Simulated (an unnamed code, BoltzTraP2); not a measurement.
# KRbBr2 (invented, alpha-NaFeO2 type): band edges against volume, part 3 of 4

Wanted: the band edges of KRbBr2 (invented, alpha-NaFeO2 type) over a range of volumes. The cell was relaxed beforehand at this level; its volume lies 1.8 % over that of the starting entry.

unnamed code; DFT PBE, scalar-relativistic, plane waves, PAW.

So far, gap on the ground-state mesh (eV): step 2 (tight relaxation) 4.23; step 3 (curvature at the band edges) 4.23; step 6 (effective masses, V/V0 1.06) 4.10; step 9 (curvature at the band edges, V/V0 1.03) 4.16.

**12. Effective masses, V/V0 0.97**

File input.yaml:

```yaml
crystal:
  lattice:
    - [2.3998916509, 1.3855782569, 7.8537090569]
    - [-2.3998916509, 1.3855782569, 7.8537090569]
    - [0.0, -2.7711560151, 7.8537091449]
  atoms:
    - { symbol: K, position: [1.0, 0.0, 0.0] }
    - { symbol: Rb, position: [0.5, 0.5, 0.5] }
    - { symbol: Br, position: [0.2539613129, 0.2539613129, 0.2539613129] }
    - { symbol: Br, position: [0.7460386871, 0.7460386871, 0.7460386871] }
kpoints:
  mp_grid: { grid: [6, 6, 6] }
hamiltonian:
  xc: pbe
scf:
  occupations: { method: gaussian, width: 0.01 }
  n_extra_bands: 10
output:
  eigenvalues: true
  eigenstates:
    kpoints:
      - [0.0, 0.0, 0.0]
      - [0.003055637, -0.003055637, 0.0]
      - [0.001764173, 0.001764173, -0.003528345]
      - [0.009999653, 0.009999653, 0.009999653]
      - [0.00340812, -0.000913203, -0.002494917]
      - [0.000913203, -0.00340812, 0.002494917]
      - [0.009231484, 0.004910161, 0.007070822]
      - [-0.004910161, -0.009231484, -0.007070822]
      [... 151 more points cut here ...]
checkpoint:
  read: start.run
  write: ck
  compress: false
  write_wavefunctions: false
  write_every: 100000
```

Command:

```
$ dft run input.yaml --threads 4 --pin off --max-ram 8192MiB --backend cpu --events-out ev --progress --plain --runs-dir out
```

Numbers of over 12 decimals in the logs are rounded to 6 here.

What it wrote:

```text
[...]
Crystal: 4 atoms, lattice volume = 156.693 Å³
Basis set: ecut = 420 eV, 2985 PW (Γ), FFT grids on a1−a3, a2−a3, a3
Bands: 26, of which v1, the nominal top of the filled ones, is band 16 counted from 1 (15 counted from 0)
Symmetry: 12 space group operations
[...]
k-points: 32 of 216
[...]
--- Band table (eV; the first three rows and the last of 32) ---
  k-point 0: bands = [... 12 lower, 0.6482, 0.9676, 0.9676, 0.9738, 5.2817, 7.5918, 8.2142, 8.3932, ... 6 higher]
  k-point 1: bands = [... 12 lower, 0.6474, 0.6643, 0.9040, 0.9118, 5.8482, 7.7421, 8.0831, 8.4829, ... 6 higher]
  k-point 2: bands = [... 12 lower, 0.4970, 0.6478, 0.7592, 0.8033, 6.9757, 7.5172, 7.9486, 8.7845, ... 6 higher]
  k-point 31: bands = [... 12 lower, 0.7914, 0.7914, 0.8120, 0.8120, 6.4491, 6.5862, 7.9202, 8.5767, ... 6 higher]
[key lines of the parts left out:]
SCF converged after 3 iterations
Free energy (F): -10378.558812 eV
Fermi energy:    3.127739 eV
```

Elapsed: 17 s, on 4 threads of Arm Neoverse N1, shared host; peak memory 0.57 GiB.

At V/V0 = 0.97 the gap is 4.31 eV, from Γ to Γ, against 4.16 eV (Γ to Γ) at 1.03.

**13. Another volume, V/V0 0.94**

The next volume of the series.

The cell differs from the one that the last finished run ended in (a 8.328 → 8.240 Å, b 8.328 → 8.240 Å, c 8.328 → 8.240 Å).

File input.yaml:

```yaml
crystal:
  lattice:
    - [2.3751383517, 1.3712869311, 7.7702747082]
    - [-2.3751383517, 1.3712869311, 7.7702747082]
    - [0.0, -2.742573369, 7.7702747952]
  atoms:
    - { symbol: K, position: [1.0, 0.0, 0.0] }
    - { symbol: Rb, position: [0.5, 0.5, 0.5] }
    - { symbol: Br, position: [0.2538333565, 0.2538333565, 0.2538333565] }
    - { symbol: Br, position: [0.7461666435, 0.7461666435, 0.7461666435] }
kpoints:
  mp_grid: { grid: [6, 6, 6] }
hamiltonian:
  xc: pbe
scf:
  occupations: { method: gaussian, width: 0.02 }
output:
  forces: true
  stress: true
  eigenvalues: true
relax:
  adjacent_minimum: "off"
  f_tol: 0.001
  max_steps: 60
  cell: { stress_tol: 0.02, fix: [volume] }
```

What it wrote:

```text
[...]
Crystal: 4 atoms, lattice volume = 151.847 Å³
Basis set: ecut = 420 eV, 2935 PW (Γ), FFT grids on a1−a3, a2−a3, a3, exchange–correlation on 64×64×120 points (8 copies of the dense FFT grid, shifted against one another)
Bands: 20, of which v1, the nominal top of the filled ones, is band 16 counted from 1 (15 counted from 0)
Symmetry: 12 space group operations
[...]
--- Relaxed structure (3 steps of the walk, 3 accepted, 1 SCFs on fresh bases) ---
[...]
cell:  # Å, volume = 151.8465 Å³
    - [2.374740, 1.371057, 7.772882]
    - [-2.374740, 1.371057, 7.772882]
    - [0, -2.742113, 7.772882]
  atoms:
    - { symbol: K, position: [1.0, 0.0, -5.551115123125783e-17] }
    - { symbol: Rb, position: [0.500000, 0.500000, 0.500000] }
    - { symbol: Br, position: [0.254087, 0.254087, 0.254087] }
    - { symbol: Br, position: [0.745913, 0.745913, 0.745913] }
[key lines of the parts left out:]
SCF converged after 5 iterations
Free energy (F): -10378.538932 eV
Fermi energy:    3.377831 eV
P = ⅓ Tr σ = 0.9053 GPa (9.053 kbar)
```

It took 16 s on 4 threads; peak memory 0.47 GiB; 61 s of CPU time.

Step by step:

```
step  energy less that of the first step (eV)  largest force component (eV/Å)  pressure (GPa)  volume (Å³)
   1                                   0.0000                          0.0149            0.91       151.85
   2                                  -0.0001                          0.0030            0.91       151.85
   3                                  -0.0001                          0.0001            0.91       151.85
  4*                                  -0.0001                          0.0001            0.91       151.85
```

Relaxation steps marked * repeat the geometry before them on a plane-wave basis chosen anew for their cell, so energy and pressure can jump there.

The run keeps the 12 symmetry operations that it works with, so distortions that break them were not tested.

```
conventional cell, symmetrised  before   after  change
                         a (Å)   4.750   4.749  -0.0 %
                         b (Å)   4.750   4.749  -0.0 %
                         c (Å)  23.311  23.319  +0.0 %
              volume (Å³/atom)   37.96   37.96  -0.0 %
```

Final coordinates:

```xyz
4
Lattice="2.3747 1.3711 7.7729 -2.3747 1.3711 7.7729 0.0000 -2.7421 7.7729" Properties=species:S:1:pos:R:3 pbc="T T T"
K     2.3747    1.3711    7.7729
Rb    0.0000    0.0000   11.6593
Br    0.0000    0.0000    5.9250
Br    0.0000    0.0000   17.3937
```

The cell shrank by 0.0 % in volume. From the first step to the last the energy fell by 0.000 eV, across changes of basis, and the largest move was 0.006 Å (Br4 and 1 other atom alike).

**14. Bands over the whole zone, V/V0 0.94**

File input.yaml:

```yaml
crystal:
  lattice:
    - [2.374739915, 1.3710568936, 7.7728823386]
    - [-2.374739915, 1.3710568936, 7.7728823386]
    - [0.0, -2.742113294, 7.7728824256]
  atoms:
    - { symbol: K, position: [1.0, 0.0, 0.0] }
    - { symbol: Rb, position: [0.5, 0.5, 0.5] }
    - { symbol: Br, position: [0.2540866265, 0.2540866265, 0.2540866265] }
    - { symbol: Br, position: [0.7459133735, 0.7459133735, 0.7459133735] }
kpoints:
  mp_grid: { grid: [6, 6, 6] }
  band_path:
    path:
      - [[0.0, 0.0, 0.0], [0.5, 0.5, 0.5], [0.81259111, 0.18740889, 0.5]]
      - [[0.5, -0.18740889, 0.18740889], [0.5, 0.0, 0.0], [0.0, 0.0, 0.0], [0.34370445, -0.34370445, 0.0]]
      - [[0.65629555, 0.0, 0.34370445], [0.5, 0.0, 0.5], [0.0, 0.0, 0.0]]
    npoints: 8
hamiltonian:
  xc: pbe
scf:
  occupations: { method: gaussian, width: 0.01 }
  n_extra_bands: 10
output:
  eigenvalues: true
  boltztrap: { nscf_kmesh: [12, 12, 12] }
checkpoint:
  read: start.run
  write: ck
  compress: false
  write_wavefunctions: false
  write_every: 100000
```

What it wrote:

```text
[...]
Crystal: 4 atoms, lattice volume = 151.847 Å³
Basis set: ecut = 420 eV, 2935 PW (Γ), FFT grids on a1−a3, a2−a3, a3
Bands: 26, of which v1, the nominal top of the filled ones, is band 16 counted from 1 (15 counted from 0)
Symmetry: 12 space group operations
[...]
k-points: 32 of 216
[...]
--- Band table (eV; the first three rows and the last of 32) ---
  k-point 0: bands = [... 12 lower, 0.8319, 1.1773, 1.1773, 1.1842, 5.5716, 7.8753, 8.4451, 8.6130, ... 6 higher]
  k-point 1: bands = [... 12 lower, 0.8327, 0.8544, 1.1094, 1.1180, 6.1554, 8.0101, 8.3089, 8.7457, ... 6 higher]
  k-point 2: bands = [... 12 lower, 0.6880, 0.8361, 0.9563, 1.0031, 7.2954, 7.7392, 8.1896, 9.0652, ... 6 higher]
  k-point 31: bands = [... 12 lower, 0.9855, 0.9855, 1.0096, 1.0096, 6.7665, 6.9111, 8.1447, 8.8331, ... 6 higher]
[key lines of the parts left out:]
SCF converged after 2 iterations
Free energy (F): -10378.539126 eV
Fermi energy:    3.377896 eV
```

Wall time 22 s (4 threads); peak memory 0.59 GiB; 84 s of CPU time.

Electronic bands along the path, in eV, zero at the Fermi level of the run; v1 is the highest filled band, c1 the lowest empty one:

```
     point     v4     v3     v2     v1    c1    c2    c3    c4
         Γ  -2.55  -2.20  -2.20  -2.19  2.19  4.50  5.07  5.24
   halfway  -2.50  -2.40  -2.25  -2.25  2.58  4.24  4.92  5.42
         T  -2.39  -2.39  -2.37  -2.37  3.39  3.53  4.77  5.46
   halfway  -2.49  -2.47  -2.42  -2.38  4.08  4.28  4.39  4.51
        H2  -2.73  -2.64  -2.53  -2.48  4.57  4.67  5.55  5.63
jump to H0  -2.73  -2.64  -2.53  -2.48  4.57  4.67  5.55  5.63
   halfway  -2.63  -2.61  -2.55  -2.51  4.63  4.92  5.11  5.24
         L  -2.67  -2.54  -2.51  -2.44  4.17  4.52  5.09  5.41
   halfway  -2.64  -2.54  -2.34  -2.32  3.33  4.52  4.91  5.48
         Γ  -2.55  -2.20  -2.20  -2.19  2.19  4.50  5.07  5.24
   halfway  -2.65  -2.57  -2.44  -2.37  3.69  4.73  5.11  5.16
        S0  -2.72  -2.65  -2.54  -2.49  4.55  4.87  5.28  5.81
jump to S2  -2.72  -2.65  -2.54  -2.49  4.55  4.87  5.28  5.81
   halfway  -2.62  -2.59  -2.51  -2.43  3.82  4.65  5.37  5.65
         F  -2.55  -2.54  -2.43  -2.42  3.51  4.52  4.96  5.81
   halfway  -2.60  -2.49  -2.38  -2.38  3.46  4.32  5.12  5.23
         Γ  -2.55  -2.20  -2.20  -2.19  2.19  4.50  5.07  5.24
```

On this path the gap is direct, 4.39 eV, with the valence top at Γ and the conduction bottom at Γ.

**15. Effective masses, V/V0 0.94**

input.yaml, the sections that differ from step 14:

```yaml
kpoints:
  mp_grid: { grid: [6, 6, 6] }
output:
  eigenvalues: true
  eigenstates:
    kpoints:
      - [0.0, 0.0, 0.0]
      - [0.003023613, -0.003023613, 0.0]
      - [0.001745684, 0.001745684, -0.003491367]
      - [0.009896741, 0.009896741, 0.009896741]
      - [0.003372402, -0.000903632, -0.002468769]
      - [0.000903632, -0.003372402, 0.002468769]
      - [0.00913607, 0.004860036, 0.006998053]
      - [-0.004860036, -0.00913607, -0.006998053]
      [... 151 more points cut here ...]
# crystal, hamiltonian, scf, checkpoint: as in step 14
```

What it wrote:

```text
[...]
Crystal: 4 atoms, lattice volume = 151.847 Å³
Basis set: ecut = 420 eV, 2935 PW (Γ), FFT grids on a1−a3, a2−a3, a3
Bands: 26, of which v1, the nominal top of the filled ones, is band 16 counted from 1 (15 counted from 0)
Symmetry: 12 space group operations
[...]
k-points: 32 of 216
[...]
--- Band table (eV; the first three rows and the last of 32) ---
  k-point 0: bands = [... 12 lower, 0.8319, 1.1773, 1.1773, 1.1842, 5.5716, 7.8753, 8.4451, 8.6130, ... 6 higher]
  k-point 1: bands = [... 12 lower, 0.8327, 0.8544, 1.1094, 1.1180, 6.1554, 8.0101, 8.3089, 8.7457, ... 6 higher]
  k-point 2: bands = [... 12 lower, 0.6880, 0.8361, 0.9563, 1.0031, 7.2954, 7.7392, 8.1896, 9.0652, ... 6 higher]
  k-point 31: bands = [... 12 lower, 0.9855, 0.9855, 1.0096, 1.0096, 6.7665, 6.9111, 8.1447, 8.8331, ... 6 higher]
[key lines of the parts left out:]
SCF converged after 2 iterations
Free energy (F): -10378.539126 eV
Fermi energy:    3.377896 eV
```

Elapsed: 17 s, on 4 threads; peak memory 0.56 GiB.

At V/V0 = 0.94 the gap is 4.39 eV, from Γ to Γ, against 4.31 eV (Γ to Γ) at 0.97.

**16. Another volume, V/V0 0.9**

The next volume of the series.

The cell differs from the one that the last finished run ended in (a 8.242 → 8.121 Å, b 8.242 → 8.121 Å, c 8.242 → 8.121 Å).

File input.yaml:

```yaml
crystal:
  lattice:
    - [2.340958947, 1.3515534403, 7.6584566476]
    - [-2.340958947, 1.3515534403, 7.6584566476]
    - [0.0, -2.7031063944, 7.6584567334]
  atoms:
    - { symbol: K, position: [1.0, 0.0, 0.0] }
    - { symbol: Rb, position: [0.5, 0.5, 0.5] }
    - { symbol: Br, position: [0.2538333565, 0.2538333565, 0.2538333565] }
    - { symbol: Br, position: [0.7461666435, 0.7461666435, 0.7461666435] }
kpoints:
  mp_grid: { grid: [6, 6, 6] }
hamiltonian:
  xc: pbe
scf:
  occupations: { method: gaussian, width: 0.02 }
output:
  forces: true
  stress: true
  eigenvalues: true
relax:
  adjacent_minimum: "off"
  f_tol: 0.001
  max_steps: 60
  cell: { stress_tol: 0.02, fix: [volume] }
```

What it wrote:

```text
[...]
Crystal: 4 atoms, lattice volume = 145.385 Å³
Basis set: ecut = 420 eV, 2815 PW (Γ), FFT grids on a1−a3, a2−a3, a3, exchange–correlation on 64×64×120 points (8 copies of the dense FFT grid, shifted against one another)
Bands: 20, of which v1, the nominal top of the filled ones, is band 16 counted from 1 (15 counted from 0)
Symmetry: 12 space group operations
[...]
--- Relaxed structure (3 steps of the walk, 3 accepted, 1 SCFs on fresh bases) ---
[...]
cell:  # Å, volume = 145.3850 Å³
    - [2.340334, 1.351192, 7.662549]
    - [-2.340334, 1.351192, 7.662549]
    - [0, -2.702384, 7.662549]
  atoms:
    - { symbol: K, position: [1.0, -5.551115123125783e-17, 0.0] }
    - { symbol: Rb, position: [0.500000, 0.500000, 0.500000] }
    - { symbol: Br, position: [0.254257, 0.254257, 0.254257] }
    - { symbol: Br, position: [0.745743, 0.745743, 0.745743] }
[key lines of the parts left out:]
SCF converged after 6 iterations
Free energy (F): -10378.486740 eV
Fermi energy:    3.741549 eV
P = ⅓ Tr σ = 1.7150 GPa (17.150 kbar)
```

Run time: 17 s. Hardware: 4 threads; peak memory 0.47 GiB; 63 s of CPU time.

**17. Band mesh and path, V/V0 0.9**

File input.yaml:

```yaml
crystal:
  lattice:
    - [2.3403336991, 1.3511924533, 7.6625492897]
    - [-2.3403336991, 1.3511924533, 7.6625492897]
    - [0.0, -2.7023844201, 7.6625493755]
  atoms:
    - { symbol: K, position: [1.0, 0.0, 0.0] }
    - { symbol: Rb, position: [0.5, 0.5, 0.5] }
    - { symbol: Br, position: [0.2542570803, 0.2542570803, 0.2542570803] }
    - { symbol: Br, position: [0.7457429197, 0.7457429197, 0.7457429197] }
kpoints:
  mp_grid: { grid: [6, 6, 6] }
  band_path:
    path:
      - [[0.0, 0.0, 0.0], [0.5, 0.5, 0.5], [0.81260347, 0.18739653, 0.5]]
      - [[0.5, -0.18739653, 0.18739653], [0.5, 0.0, 0.0], [0.0, 0.0, 0.0], [0.34369827, -0.34369827, 0.0]]
      - [[0.65630173, 0.0, 0.34369827], [0.5, 0.0, 0.5], [0.0, 0.0, 0.0]]
    npoints: 8
hamiltonian:
  xc: pbe
scf:
  occupations: { method: gaussian, width: 0.01 }
  n_extra_bands: 10
output:
  eigenvalues: true
  boltztrap: { nscf_kmesh: [12, 12, 12] }
checkpoint:
  read: start.run
  write: ck
  compress: false
  write_wavefunctions: false
  write_every: 100000
```

What it wrote:

```text
[...]
Crystal: 4 atoms, lattice volume = 145.385 Å³
Basis set: ecut = 420 eV, 2833 PW (Γ), FFT grids on a1−a3, a2−a3, a3
Bands: 26, of which v1, the nominal top of the filled ones, is band 16 counted from 1 (15 counted from 0)
Symmetry: 12 space group operations
[...]
k-points: 32 of 216
[...]
--- Band table (eV; the first three rows and the last of 32) ---
  k-point 0: bands = [... 12 lower, 1.0979, 1.4827, 1.4827, 1.4906, 5.9926, 8.2810, 8.7692, 8.9258, ... 6 higher]
  k-point 1: bands = [... 12 lower, 1.1013, 1.1306, 1.4082, 1.4182, 6.6007, 8.3830, 8.6386, 9.1128, ... 6 higher]
  k-point 2: bands = [... 12 lower, 0.9674, 1.1097, 1.2432, 1.2937, 7.7478, 8.0606, 8.5341, 9.4656, ... 6 higher]
  k-point 31: bands = [... 12 lower, 1.2670, 1.2670, 1.2965, 1.2965, 7.2245, 7.3785, 8.4661, 9.2017, ... 6 higher]
[key lines of the parts left out:]
SCF converged after 3 iterations
Free energy (F): -10378.486899 eV
Fermi energy:    3.741594 eV
```

It took 20 s on 4 threads; peak memory 0.58 GiB; 79 s of CPU time.

The electronic bands at the labelled points (eV, zero at the Fermi level of the run; v1 is the highest filled band, c1 the lowest empty one):

```
     point     v4     v3     v2     v1    c1    c2    c3    c4
         Γ  -2.64  -2.26  -2.26  -2.25  2.25  4.54  5.03  5.18
   halfway  -2.59  -2.47  -2.32  -2.32  2.65  4.30  4.88  5.38
         T  -2.48  -2.48  -2.44  -2.44  3.48  3.64  4.72  5.46
   halfway  -2.58  -2.55  -2.49  -2.45  4.12  4.33  4.40  4.50
        H2  -2.82  -2.73  -2.61  -2.56  4.54  4.66  5.60  5.69
jump to H0  -2.82  -2.73  -2.61  -2.56  4.54  4.66  5.60  5.69
   halfway  -2.72  -2.69  -2.63  -2.59  4.59  4.91  5.18  5.28
         L  -2.77  -2.62  -2.59  -2.51  4.11  4.48  5.20  5.53
   halfway  -2.72  -2.64  -2.42  -2.39  3.43  4.48  4.91  5.50
         Γ  -2.64  -2.26  -2.26  -2.25  2.25  4.54  5.03  5.18
   halfway  -2.73  -2.66  -2.52  -2.43  3.80  4.70  5.10  5.16
        S0  -2.81  -2.73  -2.63  -2.57  4.53  4.88  5.29  5.86
jump to S2  -2.81  -2.73  -2.63  -2.57  4.53  4.88  5.29  5.86
   halfway  -2.71  -2.68  -2.60  -2.50  3.73  4.69  5.49  5.73
         F  -2.65  -2.64  -2.50  -2.48  3.40  4.57  5.07  5.91
   halfway  -2.69  -2.57  -2.46  -2.46  3.55  4.28  5.11  5.33
         Γ  -2.64  -2.26  -2.26  -2.25  2.25  4.54  5.03  5.18
```

For the gap on the ground-state mesh, step 14 gave 4.39 eV; this run, with V/V0 0.9, gives 4.50 eV.

**18. Effective masses, V/V0 0.9**

input.yaml, the sections that differ from step 17:

```yaml
kpoints:
  mp_grid: { grid: [6, 6, 6] }
output:
  eigenvalues: true
  eigenstates:
    kpoints:
      - [0.0, 0.0, 0.0]
      - [0.002979805, -0.002979805, 0.0]
      - [0.001720392, 0.001720392, -0.003440783]
      - [0.009756261, 0.009756261, 0.009756261]
      - [0.003323541, -0.00089054, -0.002433001]
      - [0.00089054, -0.003323541, 0.002433001]
      - [0.009005759, 0.004791678, 0.006898718]
      - [-0.004791678, -0.009005759, -0.006898718]
      [... 151 more points cut here ...]
# crystal, hamiltonian, scf, checkpoint: as in step 17
```

What it wrote:

```text
[...]
Crystal: 4 atoms, lattice volume = 145.385 Å³
Basis set: ecut = 420 eV, 2833 PW (Γ), FFT grids on a1−a3, a2−a3, a3
Bands: 26, of which v1, the nominal top of the filled ones, is band 16 counted from 1 (15 counted from 0)
Symmetry: 12 space group operations
[...]
k-points: 32 of 216
[...]
--- Band table (eV; the first three rows and the last of 32) ---
  k-point 0: bands = [... 12 lower, 1.0979, 1.4827, 1.4827, 1.4906, 5.9926, 8.2810, 8.7692, 8.9258, ... 6 higher]
  k-point 1: bands = [... 12 lower, 1.1013, 1.1306, 1.4082, 1.4182, 6.6007, 8.3830, 8.6386, 9.1128, ... 6 higher]
  k-point 2: bands = [... 12 lower, 0.9674, 1.1097, 1.2432, 1.2937, 7.7478, 8.0606, 8.5341, 9.4656, ... 6 higher]
  k-point 31: bands = [... 12 lower, 1.2670, 1.2670, 1.2965, 1.2965, 7.2245, 7.3785, 8.4661, 9.2017, ... 6 higher]
[key lines of the parts left out:]
SCF converged after 3 iterations
Free energy (F): -10378.486899 eV
Fermi energy:    3.741594 eV
```

Wall time 16 s (4 threads); peak memory 0.54 GiB.

Principal masses from central differences at 0.008 and 0.03 1/Å; none where several bands meet, where no mass tensor could be fitted or where the gap at the point is too small for a parabola; none for the valence maximum, since another band lies close below it and the curvature changes within a few kT or between the two step lengths. Band extrema:

```
      band  point  k1    k2    k3  valleys in the zone  degeneracy  E - E_VBM (eV)  direct gap there (eV)  m1 (m_e)  m2 (m_e)  m3 (m_e)  DOS mass of one valley (m_e)  conductivity mass (m_e)  non-parabolicity (1/eV)
conduction      Γ   0     0     0                    1           1           4.502                  4.502     0.365     0.366     0.366                         0.366                    0.366                        -
   valence      Γ   0     0     0                    1           1               0                  4.502         -         -         -                             -                        -                        -
   valence      F   0  -0.5  -0.5                    3           1         -0.2303                  5.878         -         -         -                             -                        -                        -
```

At V/V0 = 0.9 the gap is 4.50 eV, from Γ to Γ, against 4.39 eV (Γ to Γ) at 0.94.

(Continued in part 4 of 4.)

[Launcher and loader lines and one remark on files are left out of these logs.]

[Logs are printed without paths, hosts, clocks, repeated set-up lines and the standing remarks that a program may print on its own settings, such as how far it seeks lower states.]

[Hosts, paths, dates, database ids (printed as entryN), source tags and the programs' standing remarks are cut or masked in the printed files.]
